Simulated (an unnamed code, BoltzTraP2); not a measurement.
# Sr2TeS (invented, alpha-NaFeO2 type): band edges, effective masses and transport, part 2 of 3

How do electrons and holes move in Sr2TeS (invented, alpha-NaFeO2 type)? Find the band edges, their curvature and the transport coefficients against doping.

unnamed code; DFT LDA, scalar-relativistic, plane waves, PAW.

So far, gap on the ground-state mesh (eV): step 2 (a first look on a coarse mesh) 1.90; step 3 (relaxing cell and atoms) 1.33. The relaxed cell has a = 4.376, c = 21.645 Å (conventional setting).

## 4. Relaxation

Gaps and masses hang on the geometry, which is therefore relaxed at this level first.

File input.yaml:

```yaml
crystal:
  lattice:
    - [2.1878576896, 1.263160226, 7.2151471072]
    - [-2.1878576896, 1.263160226, 7.2151471072]
    - [0.0, -2.5263204521, 7.2151471072]
  atoms:
    - { symbol: S, position: [1.0, 0.0, 0.0] }
    - { symbol: Te, position: [0.5, 0.5, 0.5] }
    - { symbol: Sr, position: [0.2579430149, 0.2579430149, 0.2579430149] }
    - { symbol: Sr, position: [0.7420569851, 0.7420569851, 0.7420569851] }
kpoints:
  mp_grid: { grid: [9, 9, 9] }
hamiltonian:
  xc: lda
scf:
  occupations: { method: gaussian, width: 0.02 }
output:
  forces: true
  stress: true
  eigenvalues: true
  write_density: true
  write_potential: true
  elf: true
  volumetric_format: npy
relax:
  adjacent_minimum: "off"
  f_tol: 0.005
  max_steps: 80
  cell: { stress_tol: 0.05 }
```

Started as:

```
dft run input.yaml --threads 2 --pin off --max-ram 5120MiB --backend cpu --events-out ev --progress --plain --runs-dir out
```

Numbers of over 12 decimals in the logs are rounded to 6 here.

The program printed:

```text
[...]
Crystal: 4 atoms, lattice volume = 119.639 Å³
Basis set: ecut = 420 eV, 2365 PW (Γ), FFT grids on a1−a2, a2, −a2+a3
Bands: 26, of which v1, the nominal top of the filled ones, is band 21 counted from 1 (20 counted from 0)
Symmetry: 12 space group operations
[...]
k-points: 85 of 729
[...]
SCF iter   1: F=—  HF=-14593.296245 eV  |F-HF|=—  |Δ(HF+E_count)|=         —  Δρ=5.34e-3  dr2=4.11e-2  ethr=1.77e-3  ⟨swp⟩=10.9  Hψ=13378  notcnv=0
[...]
SCF iter   6: F=-14593.284531 eV  HF=-14593.284531 eV  |F-HF|=1.00e-8  |Δ(HF+E_count)|=   1.62e-7  Δρ=6.29e-6  dr2=4.68e-8  ethr=2.38e-10  ⟨swp⟩=17.0  Hψ=20399  notcnv=0
SCF 1 converged in 6 iterations: F = -14593.284531 eV  dr2 = 4.68e-8
[...]
relax step   1: F+E_penalty+E_count = -14593.28453106 eV  Δ(F+E_penalty+E_count) = +0.000e0 eV  max|allowed force component| = 2.778e-2 eV/Å  Δτ_max = 0.0000 Å  P = +0.072 GPa  Ω = 119.639 Å³  (6 SCF iters, dr2 threshold 1.00e-7 eV, accepted)
Crystal: 4 atoms, lattice volume = 119.893 Å³
Basis set: ecut = 420 eV, 2389 PW (Γ), FFT grids on a1−a2, a2, −a2+a3
[...]
SCF iter   5: F=-14593.284365 eV  HF=-14593.284365 eV  |F-HF|=1.21e-9  |Δ(HF+E_count)|=   1.29e-8  Δρ=2.46e-6  dr2=9.79e-9  ethr=1.15e-10  ⟨swp⟩=12.2  Hψ=18073  notcnv=0
SCF 2 converged in 5 iterations: F = -14593.284365 eV  dr2 = 9.79e-9
relax step   2: F+E_penalty+E_count = -14593.28436510 eV  Δ(F+E_penalty+E_count) = +1.660e-4 eV  max|allowed force component| = 4.791e-2 eV/Å  Δτ_max = 0.0083 Å  P = -0.045 GPa  Ω = 119.893 Å³  energy of the carried Pulay correction = -2.005e-5 eV  (5 SCF iters, dr2 threshold 4.82e-8 eV, rejected (line search))
Crystal: 4 atoms, lattice volume = 119.781 Å³
[...]
SCF iter   7: F=-14593.284640 eV  HF=-14593.284640 eV  |F-HF|=1.82e-12  |Δ(HF+E_count)|=  8.55e-11  Δρ=1.00e-7  dr2=9.65e-12  ethr=1.00e-12  ⟨swp⟩=8.1  Hψ=11737  notcnv=0
SCF 3 converged in 7 iterations: F = -14593.284640 eV  dr2 = 9.65e-12
relax step   3: F+E_penalty+E_count = -14593.28464047 eV  Δ(F+E_penalty+E_count) = -1.094e-4 eV  max|allowed force component| = 1.017e-3 eV/Å  Δτ_max = 0.0031 Å  P = +0.009 GPa  Ω = 119.781 Å³  energy of the carried Pulay correction = -1.117e-5 eV  (7 SCF iters, accepted)
[...]
SCF iter   1: F=—  HF=-14593.284651 eV  |F-HF|=—  |Δ(HF+E_count)|=         —  Δρ=3.90e-5  dr2=3.84e-8  ethr=5.30e-7  ⟨swp⟩=4.5  Hψ=20840  notcnv=0
eigensolver tolerance schedule: the retry pair's looser diagonalisation over-reported the residual by 5789.68 of it (diagonalisation noise at 99.11 of the residual, at the tolerance the schedule requests for it); recorded, not acted on — ethr = c·dr2/N_el stays at c = 1.0e-1
[...]
SCF iter   2: F=—  HF=-14593.284652 eV  |F-HF|=—  |Δ(HF+E_count)|=   5.08e-7  Δρ=1.97e-5  dr2=9.87e-9  ethr=9.15e-11  ⟨swp⟩=3.5  Hψ=5572  notcnv=0
[...]
SCF iter   4: F=-14593.284652 eV  HF=-14593.284652 eV  |F-HF|=2.55e-11  |Δ(HF+E_count)|=   1.03e-9  Δρ=1.99e-7  dr2=3.93e-11  ethr=1.00e-12  ⟨swp⟩=7.2  Hψ=15008  notcnv=0
SCF 4 converged in 4 iterations: F = -14593.284652 eV  dr2 = 3.93e-11
relax step   4: F+E_penalty+E_count = -14593.28465214 eV  Δ(F+E_penalty+E_count) = -1.167e-5 eV  max|allowed force component| = 1.015e-3 eV/Å  Δτ_max = 0.0000 Å  P = +0.009 GPa  Ω = 119.781 Å³  stress off target by 1.04e-2 GPa  SCF on the basis re-selected at this cell (its energy is not comparable with the rows above)  (4 SCF iters)
basis re-selected at this cell: Δ(F+E_penalty+E_count) = -1.167e-5 eV, ΔP = +0.000 GPa vs the last step (what re-selecting the basis moved, of the pressure what is left beyond the Pulay correction that the steps carried, after the strain that the cell walked since its last selection, with what the two solves' SCF thresholds leave and, on support functions, any second-order correction that the steps lacked; it is no m [...]
SCF converged after 4 iterations
Free energy (F): -14593.284652 eV
[...]
Internal energy: -14593.284652 eV  (E = F + TS)
E sigma→0 (E₀):  -14593.284652 eV
Fermi energy:    7.917950 eV
[...]
--- Forces (eV/Å), atoms counted from 1 ---
  atom   1  S      0.00000000    -0.00000000     0.00000000
  atom   2  Te     0.00000000    -0.00000000     0.00000000
  atom   3  Sr     0.00000000     0.00000000    -0.00101522
  atom   4  Sr    -0.00000000    -0.00000000     0.00101522
  max |Σ_I F_I| component: 5.13e-30 eV/Å
--- Stress (GPa, compression-positive) ---
        0.008896       0.000000      -0.000000
        0.000000       0.008896      -0.000000
       -0.000000      -0.000000       0.010403
  P = ⅓ Tr σ = 0.0094 GPa (0.094 kbar)
--- Band table (eV; the first three rows and the last of 85) ---
  k-point 0: bands = [... 17 lower, 5.2598, 6.7413, 7.2356, 7.2356, 9.8111, 10.4267, 10.4267, 10.4984, ... 1 higher]
  k-point 1: bands = [... 17 lower, 5.2711, 6.5182, 6.7383, 7.1016, 10.1287, 10.2693, 10.7289, 10.7984, ... 1 higher]
  k-point 2: bands = [... 17 lower, 5.2924, 5.8130, 6.2973, 6.8335, 9.9590, 10.6483, 11.2484, 11.4478, ... 1 higher]
  k-point 84: bands = [... 17 lower, 5.3678, 5.7290, 6.6358, 6.8600, 10.0771, 10.5116, 11.0643, 11.3620, ... 1 higher]
--- Relaxed structure (3 steps of the walk, 2 accepted, 1 SCFs on fresh bases) ---
[...]
cell:  # Å, volume = 119.7806 Å³
    - [2.188464, 1.263510, 7.219660]
    - [-2.188464, 1.263510, 7.219660]
    - [0, -2.527021, 7.219660]
  atoms:
    - { symbol: S, position: [1.0, 0.0, 0.0] }
    - { symbol: Te, position: [0.500000, 0.500000, 0.500000] }
    - { symbol: Sr, position: [0.258085, 0.258085, 0.258085] }
    - { symbol: Sr, position: [0.741915, 0.741915, 0.741915] }
```

Run time: 19 s. Hardware: 2 threads of Intel Xeon 6975P-C (Granite Rapids), shared host; peak memory 0.59 GiB; 36 s of CPU time.

Little changed from the start: no atom moved by 0.005 Å and no cell edge by 0.1 %.

Numbers from this step:

```yaml
free_energy: -14593.2847 eV
pressure: 0.009398 GPa
energy_per_atom: -3648.3212 eV
volume_per_atom: 29.95 Å³
cbm_k: 0.1111, -0.4444, -0.4444
gap_on_the_ground_state_mesh: 1.365 eV
direct_gap_on_the_ground_state_mesh: 2.034 eV
```

Electrostatic potential energy in the ac plane of the conventional cell at fractional y = 0.000, with atoms of S and Te and Sr within 0.2 Å of it. With pseudopotentials it is smooth inside the atoms' cores, unlike the true potential.

Ten even steps from '0' (-44 eV) to '9' (12 eV), each cell a mean:
```
44799999999854
99999988899999
99999999999999
99999999999999
89999999999998
12579999998631
01378999998620
88899999999988
99999999999999
99999988899999
88999999999988
98679999998679
88689999998778
99999998999999
99999988999999
99999999999999
67899999999886
00278999998500
23689999998753
99999999999999
99999999999999
99999998999999
99999988899999
33689999999743
```
Columns run along a (4.4 Å; values clipped at the 3rd and 97th percentile), rows up along c (21.7 Å), edges of the conventional cell, whose origin can differ from the input's. Atoms in or near the plane, at fractional coordinates: S at (0.00, 0.00), Te at (0.00, 0.50), Sr at (0.00, 0.26), Sr at (0.00, 0.74).

ELF in the ac plane of the conventional cell at fractional y = 0.000, with atoms of S and Te and Sr within 0.2 Å of it. It is the smooth field of the valence electrons, not physical close to the nuclei.

Ten even steps from '_' (0.03) to '@' (0.82), each cell a mean:
```
**%%@@%%++::____..--##@@@@##
****==::____....____..--++**
______....::::::::....______
____::==##%%%%%%%%##**--..__
......--++##%%%%%%**==::....
##%%%%==....----::..::**%%%%
**%%@@++....::::..__::##@@##
----....==**%%%%##++::..::--
______::--==++++====--..____
::::..______....________..::
######++--..______..==**####
..::++##%%++....--##%%**==..
::--++####==..__::**####==::
####**==::________..::++####
....________......________..
______::==++******++--..____
++==::..--++####**==::::==++
==%%@@**..__......__--%%@@**
%%%%**--..--==++==::..==##%%
____..--**%%%%%%%%##++::____
____::==**##########++--..__
__________..........________
%%##**--..__....____::==**%%
++##@@@@##--____..==%%@@@@**
```
Columns run along a (4.4 Å), rows up along c (21.7 Å), edges of the conventional cell, whose origin can differ from the input's. Atoms in or near the plane, at fractional coordinates: S at (0.00, 0.00), Te at (0.00, 0.50), Sr at (0.00, 0.26), Sr at (0.00, 0.74).

Valence density in the ac plane of the conventional cell at fractional y = 0.000, with atoms of S and Te and Sr within 0.2 Å of it. It is the smooth field of the valence electrons, not physical close to the nuclei.

Values in units of 1e0 e/Å³, 24 rows by 14 columns, each cell a mean:
```
0.8 0.9 0.7 0.4 0.2 0.1 0.1 0.1 0.1 0.1 0.2 0.5 0.8 0.9
0.2 0.2 0.1 0.1 0.1 0.1 0.1 0.1 0.1 0.1 0.1 0.1 0.1 0.2
0.0 0.0 0.0 0.0 0.1 0.1 0.1 0.2 0.1 0.1 0.1 0.0 0.0 0.0
0.0 0.0 0.1 0.1 0.1 0.2 0.3 0.3 0.2 0.2 0.1 0.1 0.0 0.0
0.1 0.1 0.1 0.1 0.1 0.2 0.2 0.2 0.2 0.2 0.1 0.1 0.1 0.1
1.9 1.8 1.0 0.3 0.1 0.1 0.1 0.1 0.1 0.1 0.2 0.6 1.4 1.9
2.0 2.2 1.3 0.4 0.1 0.1 0.1 0.1 0.1 0.1 0.2 0.8 1.8 2.2
0.3 0.2 0.1 0.1 0.1 0.1 0.2 0.2 0.2 0.1 0.1 0.1 0.2 0.3
0.0 0.0 0.0 0.1 0.1 0.1 0.2 0.2 0.2 0.1 0.1 0.0 0.0 0.0
0.0 0.0 0.0 0.0 0.1 0.1 0.1 0.2 0.1 0.1 0.1 0.0 0.0 0.0
0.4 0.3 0.2 0.2 0.1 0.1 0.1 0.1 0.1 0.1 0.1 0.2 0.3 0.4
9.5 5.5 1.6 0.5 0.2 0.1 0.1 0.1 0.1 0.2 0.3 0.8 3.0 7.8
6.6 3.8 1.2 0.4 0.2 0.1 0.1 0.1 0.1 0.1 0.3 0.6 2.1 5.3
0.3 0.2 0.2 0.1 0.1 0.1 0.1 0.1 0.1 0.1 0.1 0.1 0.2 0.2
0.0 0.0 0.0 0.0 0.1 0.1 0.1 0.2 0.1 0.1 0.1 0.0 0.0 0.0
0.0 0.0 0.0 0.1 0.1 0.2 0.2 0.2 0.2 0.1 0.1 0.1 0.0 0.0
0.6 0.5 0.2 0.1 0.1 0.1 0.2 0.2 0.2 0.1 0.1 0.2 0.3 0.6
2.0 2.4 1.5 0.5 0.1 0.1 0.1 0.1 0.1 0.1 0.2 0.9 2.1 2.3
1.6 1.4 0.7 0.3 0.1 0.1 0.1 0.1 0.1 0.1 0.1 0.4 1.0 1.6
0.1 0.1 0.1 0.1 0.1 0.2 0.2 0.3 0.2 0.2 0.1 0.1 0.1 0.1
0.0 0.0 0.1 0.1 0.1 0.2 0.2 0.2 0.2 0.2 0.1 0.1 0.0 0.0
0.0 0.0 0.0 0.0 0.1 0.1 0.1 0.2 0.1 0.1 0.1 0.0 0.0 0.0
0.3 0.3 0.2 0.1 0.1 0.1 0.1 0.1 0.1 0.1 0.1 0.1 0.2 0.3
0.7 1.0 0.8 0.4 0.2 0.1 0.1 0.0 0.1 0.1 0.3 0.6 0.9 0.8
```
Columns run along a (4.4 Å), rows up along c (21.7 Å), edges of the conventional cell, whose origin can differ from the input's. Atoms in or near the plane, at fractional coordinates: S at (0.00, 0.00), Te at (0.00, 0.50), Sr at (0.00, 0.26), Sr at (0.00, 0.74).

## 5. Tight relaxation

The runs that follow take small differences, which need a base closer to rest than an ordinary relaxation gives.

File input.yaml:

```yaml
crystal:
  lattice:
    - [2.1884642609, 1.2635104301, 7.2196604613]
    - [-2.1884642609, 1.2635104301, 7.2196604613]
    - [0.0, -2.5270208603, 7.2196604613]
  atoms:
    - { symbol: S, position: [1.0, 0.0, 0.0] }
    - { symbol: Te, position: [0.5, 0.5, 0.5] }
    - { symbol: Sr, position: [0.2580851826, 0.2580851826, 0.2580851826] }
    - { symbol: Sr, position: [0.7419148174, 0.7419148174, 0.7419148174] }
kpoints:
  mp_grid: { grid: [9, 9, 9] }
hamiltonian:
  xc: lda
scf:
  occupations: { method: fixed }
output:
  forces: true
  stress: true
  eigenvalues: true
relax:
  adjacent_minimum: "off"
  f_tol: 0.001
  max_steps: 60
  cell: { stress_tol: 0.01 }
```

The program printed:

```text
[...]
Crystal: 4 atoms, lattice volume = 119.781 Å³
Basis set: ecut = 420 eV, 2389 PW (Γ), FFT grids on a1−a3, a2−a3, a3
Bands: 26, of which v1, the nominal top of the filled ones, is band 21 counted from 1 (20 counted from 0)
Symmetry: 12 space group operations
[...]
k-points: 85 of 729
[...]
--- Relaxed structure (4 steps of the walk, 3 accepted, 1 SCFs on fresh bases) ---
[...]
cell:  # Å, volume = 119.8059 Å³
    - [2.188584, 1.263580, 7.220393]
    - [-2.188584, 1.263580, 7.220393]
    - [0, -2.527159, 7.220393]
  atoms:
    - { symbol: S, position: [1.0, 0.0, 5.551115123125783e-17] }
    - { symbol: Te, position: [0.5, 0.5, 0.5] }
    - { symbol: Sr, position: [0.258078, 0.258078, 0.258078] }
    - { symbol: Sr, position: [0.741922, 0.741922, 0.741922] }
[key lines of the parts left out:]
SCF converged after 6 iterations
Free energy (F): -14593.284653 eV
Fermi energy:    7.232938 eV
P = ⅓ Tr σ = -0.0004 GPa (-0.004 kbar)
```

Wall time 24 s (2 threads); peak memory 0.56 GiB; 47 s of CPU time.

Little changed from the start: no atom moved by 0.005 Å and no cell edge by 0.1 %.

Numbers from this step:

```
pressure                            : -3.56e-4 GPa
gap on the ground-state mesh        : 1.366 eV
direct gap on the ground-state mesh : 2.035 eV
```

## 6. Band mesh and path

A mesh of 18×18×18 points at fixed density shows where the extrema lie and feeds the interpolation.

File input.yaml:

```yaml
crystal:
  lattice:
    - [2.1885842624, 1.263579713, 7.2203934449]
    - [-2.1885842624, 1.263579713, 7.2203934449]
    - [0.0, -2.5271594261, 7.2203934448]
  atoms:
    - { symbol: S, position: [1.0, 0.0, 0.0] }
    - { symbol: Te, position: [0.5, 0.5, 0.5] }
    - { symbol: Sr, position: [0.2580784848, 0.2580784848, 0.2580784848] }
    - { symbol: Sr, position: [0.7419215152, 0.7419215152, 0.7419215152] }
kpoints:
  mp_grid: { grid: [9, 9, 9] }
  band_path:
    path:
      - [[0.0, 0.0, 0.0], [0.5, 0.5, 0.5], [0.81291632, 0.18708368, 0.5]]
      - [[0.5, -0.18708368, 0.18708368], [0.5, 0.0, 0.0], [0.0, 0.0, 0.0], [0.34354184, -0.34354184, 0.0]]
      - [[0.65645816, 0.0, 0.34354184], [0.5, 0.0, 0.5], [0.0, 0.0, 0.0]]
    npoints: 8
hamiltonian:
  xc: lda
scf:
  occupations: { method: gaussian, width: 0.01 }
  n_extra_bands: 10
output:
  eigenvalues: true
  boltztrap: { nscf_kmesh: [18, 18, 18] }
checkpoint:
  read: start.run
  write: ck
  compress: false
  write_wavefunctions: false
  write_every: 100000
```

The program printed:

```text
[...]
Crystal: 4 atoms, lattice volume = 119.806 Å³
Basis set: ecut = 420 eV, 2389 PW (Γ), FFT grids on a1−a3, a2−a3, a3
Bands: 31, of which v1, the nominal top of the filled ones, is band 21 counted from 1 (20 counted from 0)
Symmetry: 12 space group operations
[...]
k-points: 85 of 729
[...]
SCF iter   3: F=-14593.284653 eV  HF=-14593.284653 eV  |F-HF|=2.00e-11  |Δ(HF+E_count)|=  1.46e-11  Δρ=2.19e-7  dr2=3.05e-11  ethr=1.00e-12  ⟨swp⟩=1.0  Hψ=5610  notcnv=0
SCF 1 converged in 3 iterations: F = -14593.284653 eV  dr2 = 3.05e-11
[...]
NSCF: frozen V_eff on 59 k-points
[...]
SCF converged after 3 iterations
Free energy (F): -14593.284653 eV
[...]
Internal energy: -14593.284653 eV  (E = F + TS)
E sigma→0 (E₀):  -14593.284653 eV
Fermi energy:    7.915818 eV
[...]
--- Band table (eV; the first three rows and the last of 85) ---
  k-point 0: bands = [... 17 lower, 5.2585, 6.7388, 7.2329, 7.2329, 9.8079, 10.4248, 10.4248, 10.4958, ... 6 higher]
  k-point 1: bands = [... 17 lower, 5.2697, 6.5157, 6.7358, 7.0990, 10.1256, 10.2673, 10.7269, 10.7959, ... 6 higher]
  k-point 2: bands = [... 17 lower, 5.2910, 5.8106, 6.2950, 6.8309, 9.9570, 10.6453, 11.2458, 11.4455, ... 6 higher]
  k-point 84: bands = [... 17 lower, 5.3664, 5.7270, 6.6333, 6.8574, 10.0750, 10.5092, 11.0624, 11.3594, ... 6 higher]
```

Elapsed: 25 s, on 2 threads; peak memory 1.2 GiB.

The electronic bands at the labelled points (eV, zero at the Fermi level of the run; v1 is the highest filled band, c1 the lowest empty one):

```tsv
point	v4	v3	v2	v1	c1	c2	c3	c4
Γ	-2.66	-1.18	-0.68	-0.68	1.89	2.51	2.51	2.58
halfway	-2.60	-1.85	-0.86	-0.86	2.41	2.57	2.73	2.73
T	-2.53	-2.53	-1.03	-1.03	2.50	2.55	3.10	3.10
halfway	-2.63	-1.90	-1.88	-1.45	1.78	2.16	3.50	4.01
H2	-2.79	-2.39	-2.29	-2.07	2.36	2.83	3.80	4.24
jump to H0	-2.79	-2.39	-2.29	-2.07	2.36	2.83	3.80	4.24
halfway	-2.67	-2.64	-2.18	-1.93	2.41	3.14	3.62	3.92
L	-2.69	-2.61	-2.23	-1.45	1.78	2.35	4.34	4.98
halfway	-2.62	-2.26	-1.71	-1.15	1.98	2.84	3.36	3.59
Γ	-2.66	-1.18	-0.68	-0.68	1.89	2.51	2.51	2.58
halfway	-2.68	-2.36	-1.93	-1.46	2.58	2.81	3.25	3.55
S0	-2.77	-2.43	-2.29	-2.08	2.42	3.18	3.35	4.34
jump to S2	-2.77	-2.43	-2.29	-2.08	2.42	3.18	3.35	4.34
halfway	-2.81	-2.35	-1.92	-1.87	1.25	3.26	4.11	4.58
F	-2.67	-2.40	-1.74	-1.36	0.65	3.29	3.96	4.47
halfway	-2.58	-2.24	-1.83	-1.25	1.92	2.64	3.41	3.41
Γ	-2.66	-1.18	-0.68	-0.68	1.89	2.51	2.51	2.58
```

On this path the gap is indirect, 1.33 eV, with the valence top at Γ and the conduction bottom at F. The least direct gap is 2.01 eV.

## 7. Curvature at the band edges

Central differences along 13 directions give the curvature at each extremum. Two step lengths are used, which the caption names.

input.yaml, the sections that differ from step 6:

```yaml
kpoints:
  mp_grid: { grid: [9, 9, 9] }
output:
  eigenvalues: true
  eigenstates:
    kpoints:
      - [0.0, -0.5, -0.5]
      - [0.002786592, -0.502786592, -0.5]
      - [0.00160884, -0.49839116, -0.503217679]
      - [0.00919329, -0.49080671, -0.49080671]
      - [0.00310804, -0.500832797, -0.502275243]
      - [0.000832797, -0.50310804, -0.497724757]
      - [0.008471056, -0.49546978, -0.493499362]
      - [-0.00453022, -0.508471056, -0.506500638]
      [... 98 more points cut here ...]
# crystal, hamiltonian, scf, checkpoint: as in step 6
```

The program printed:

```text
[...]
Crystal: 4 atoms, lattice volume = 119.806 Å³
Basis set: ecut = 420 eV, 2389 PW (Γ), FFT grids on a1−a3, a2−a3, a3
Bands: 31, of which v1, the nominal top of the filled ones, is band 21 counted from 1 (20 counted from 0)
Symmetry: 12 space group operations
[...]
k-points: 85 of 729
[...]
SCF iter   3: F=-14593.284653 eV  HF=-14593.284653 eV  |F-HF|=2.00e-11  |Δ(HF+E_count)|=  1.46e-11  Δρ=2.19e-7  dr2=3.05e-11  ethr=1.00e-12  ⟨swp⟩=1.0  Hψ=5610  notcnv=0
SCF 1 converged in 3 iterations: F = -14593.284653 eV  dr2 = 3.05e-11
[...]
SCF converged after 3 iterations
Free energy (F): -14593.284653 eV
[...]
Internal energy: -14593.284653 eV  (E = F + TS)
E sigma→0 (E₀):  -14593.284653 eV
Fermi energy:    7.915818 eV
[...]
--- Band table (eV; the first three rows and the last of 85) ---
  k-point 0: bands = [... 17 lower, 5.2585, 6.7388, 7.2329, 7.2329, 9.8079, 10.4248, 10.4248, 10.4958, ... 6 higher]
  k-point 1: bands = [... 17 lower, 5.2697, 6.5157, 6.7358, 7.0990, 10.1256, 10.2673, 10.7269, 10.7959, ... 6 higher]
  k-point 2: bands = [... 17 lower, 5.2910, 5.8106, 6.2950, 6.8309, 9.9570, 10.6453, 11.2458, 11.4455, ... 6 higher]
  k-point 84: bands = [... 17 lower, 5.3664, 5.7270, 6.6333, 6.8574, 10.0750, 10.5092, 11.0624, 11.3594, ... 6 higher]
```

It took 8.2 s on 2 threads; peak memory 0.56 GiB.

This step gave:

```yaml
gap: 1.329 eV
least_direct_gap_at_the_extrema: 2.010 eV
```

Principal masses from central differences at 0.008 and 0.03 1/Å; none where several bands meet, where no mass tensor could be fitted or where the gap at the point is too small for a parabola. Band extrema:

```tsv
band	point	k1	k2	k3	valleys in the zone	degeneracy	E - E_VBM (eV)	direct gap there (eV)	m1 (m_e)	m2 (m_e)	m3 (m_e)	DOS mass of one valley (m_e)	conductivity mass (m_e)	non-parabolicity (1/eV)
conduction	F	0	-0.5	-0.5	3	1	1.329	2.01	0.245	0.274	1.3	0.444	0.353	-
valence	Γ	0	0	0	1	2	0	2.575	-	-	-	-	-	-
```

Cartesian directions of the cell. Directional masses, by row:

```tsv
band	point	branch from the edge	offset from the edge (eV)	m along 100 (m_e)	m along 010 (m_e)	m along 001 (m_e)	m along 110 (m_e)	m along 101 (m_e)	m along 011 (m_e)	m along 111 (m_e)
conduction	F	1	0	0.43	0.285	0.374	0.527	0.757	0.416	1.09
valence	Γ	1	0	0.802	0.802	0.827	0.802	0.851	0.641	1
valence	Γ	2	0	0.186	0.185	0.827	0.186	0.298	0.337	0.236
```

The band alignment (eV, zero at the valence-band maximum):

```tsv
	energy (eV)
conduction F	1.33
valence Γ	0.00
valence Γ	0.00
```

The refined gap is 1.329 eV, 37 meV under the value on the ground-state mesh, which misses an extremum. Spin–orbit coupling is left out, and with these heavy atoms it can move the edges and change the masses.

(Part 2 of 3 ends here.)

[Launcher and loader lines and one remark on files are left out of these logs.]

[Logs are printed without paths, hosts, clocks, repeated set-up lines and the standing remarks that a program may print on its own settings, such as how far it seeks lower states.]

[Hosts, paths, dates, database ids (printed as entryN), source tags and the programs' standing remarks are cut or masked in the printed files.]
